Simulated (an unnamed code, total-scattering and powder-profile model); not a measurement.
# The PDF of CuGe

Space group Pmma (no. 51), a = 4.0430 Å, b = 2.9384 Å, c = 4.9902 Å.

| site | atom | x | y | z |
| --- | --- | --- | --- | --- |
| 2f | Ge | 3/4 | 1/2 | 0.2869 |
| 2e | Cu | 3/4 | 0 | 0.8370 |

A made-up structure: cell and coordinates come from a PBEsol relaxation of a made-up starting structure.

Simulated PDF in the usual small-box form: Gaussian pair peaks weighted by bi bj/⟨b⟩² (atomic numbers for X-rays), the baseline −4πρ₀r, resolution damping and a Fourier cut at Qmax. Settings: X-ray weights (bi = Z), Uiso Ge 0.0103, Cu 0.0081 Å², Qmax 22 Å⁻¹, Qdamp 0.045 Å⁻¹, Qbroad 0.01 Å⁻¹, δ₂ 0 Å², r up to 15.0 Å.

Predict G(r) up to 15 Å.

| maximum (Å) | G (Å⁻²) | heaviest pairs near it |
| --- | --- | --- |
| 2.61 | 5.3 | Ge–Cu 2.574 to 2.683 Å, 6 per Ge on average; Cu–Cu 2.595 Å, 2 per Cu on average |
| 4.00 | 0.6 | Cu–Cu 3.921 to 4.043 Å, 8 per Cu on average; Ge–Ge 4.043 Å, 2 per Ge on average |

Weights bi bj/⟨b⟩² an atom pair: Ge–Ge 1.10, Ge–Cu 1.00, Cu–Cu 0.90.

Further pairs under 3.3 Å, not among the heaviest above: Ge–Ge 2.936 Å, 4 per Ge; Cu–Cu 2.938 Å, 2 per Cu; Ge–Cu 3.114 Å, 2 per Ge.

Maxima of clear prominence from the shortest distance on, r in Å (G in Å⁻²): 2.61 (5.3), 4.00 (0.6), 4.97 (8.7), 6.44 (3.7), 7.05 (1.9), 7.56 (2.2), 8.69 (6.5), 9.50 (2.7), 11.14 (5.6), 11.99 (0.3), 13.37 (6.1), 14.35 (0.1).

```text
 0.90  -0.77   1.00  -0.85   1.10  -0.92   1.20  -1.02
 1.30  -1.10   1.40  -1.18   1.50  -1.28   1.60  -1.35
 1.70  -1.43   1.80  -1.53   1.90  -1.59   2.00  -1.69
 2.10  -1.77   2.20  -1.73   2.30  -1.25   2.40   0.55
 2.50   3.53   2.60   5.28   2.70   4.32   2.80   2.55
 2.90   1.92   3.00   1.72   3.10   0.79   3.20  -0.58
 3.30  -1.62   3.40  -1.99   3.50  -2.02   3.60  -2.21
 3.70  -2.22   3.80  -1.35   3.90  -0.00   4.00   0.61
 4.10   0.05   4.20  -1.16   4.30  -2.25   4.40  -2.64
 4.50  -2.36   4.60  -1.67   4.70   0.16   4.80   3.89
 4.90   7.71   5.00   8.49   5.10   5.56   5.20   1.26
 5.30  -2.07   5.40  -3.75   5.50  -4.17   5.60  -3.73
 5.70  -2.69   5.80  -1.89   5.90  -2.01   6.00  -2.24
 6.10  -1.46   6.20   0.23   6.30   2.18   6.40   3.57
 6.50   3.27   6.60   1.23   6.70  -0.96   6.80  -1.57
 6.90  -0.22   7.00   1.57   7.10   1.68   7.20   0.28
 7.30  -0.41   7.40   0.58   7.50   1.92   7.60   2.13
 7.70   0.86   7.80  -1.10   7.90  -2.71   8.00  -3.72
 8.10  -4.38   8.20  -4.41   8.30  -3.23   8.40  -0.84
 8.50   2.32   8.60   5.35   8.70   6.51   8.80   4.65
 8.90   1.15   9.00  -1.61   9.10  -2.89   9.20  -2.71
 9.30  -0.86   9.40   1.59   9.50   2.66   9.60   1.82
 9.70   0.25   9.80  -0.81   9.90  -1.16  10.00  -1.55
10.10  -2.32  10.20  -2.69  10.30  -2.12  10.40  -1.21
10.50  -0.80  10.60  -0.85  10.70  -0.65  10.80   0.29
10.90   1.90  11.00   3.88  11.10   5.43  11.20   5.15
11.30   2.66  11.40  -0.48  11.50  -2.41  11.60  -2.80
11.70  -2.34  11.80  -1.37
```
(pairs of r in Å and G in Å⁻²)

Partial contributions at the maxima (each with its share of the baseline):

```
r (Å)  Ge-Ge  Ge-Cu  Cu-Cu
 2.60   -0.5    5.1    0.6
 4.00    0.6   -1.7    1.7
 4.95    0.6    6.3    1.7
 6.45    0.7    2.4    0.6
 7.05    2.1   -2.8    2.6
 7.55   -0.8    2.7    0.3
 8.70    1.6    3.9    1.0
 9.50    0.4    2.4   -0.2
11.15    0.9    3.5    1.2
12.00    0.0    0.2    0.1
13.35    1.5    2.8    1.7
14.35   -0.2    0.5   -0.2
```

Cost of the run (unnamed code, cell relaxation, PBEsol, spin-polarised, CuGe, 4 atoms, k-mesh 7×9×6, cutoff 420 eV): 75 s of wall time on 4 threads of Arm Neoverse V1, shared host.

[Logs are printed without paths, hosts, clocks, repeated set-up lines and the standing remarks that a program may print on its own settings, such as how far it seeks lower states.]

[A formula made up here can match a known compound.]
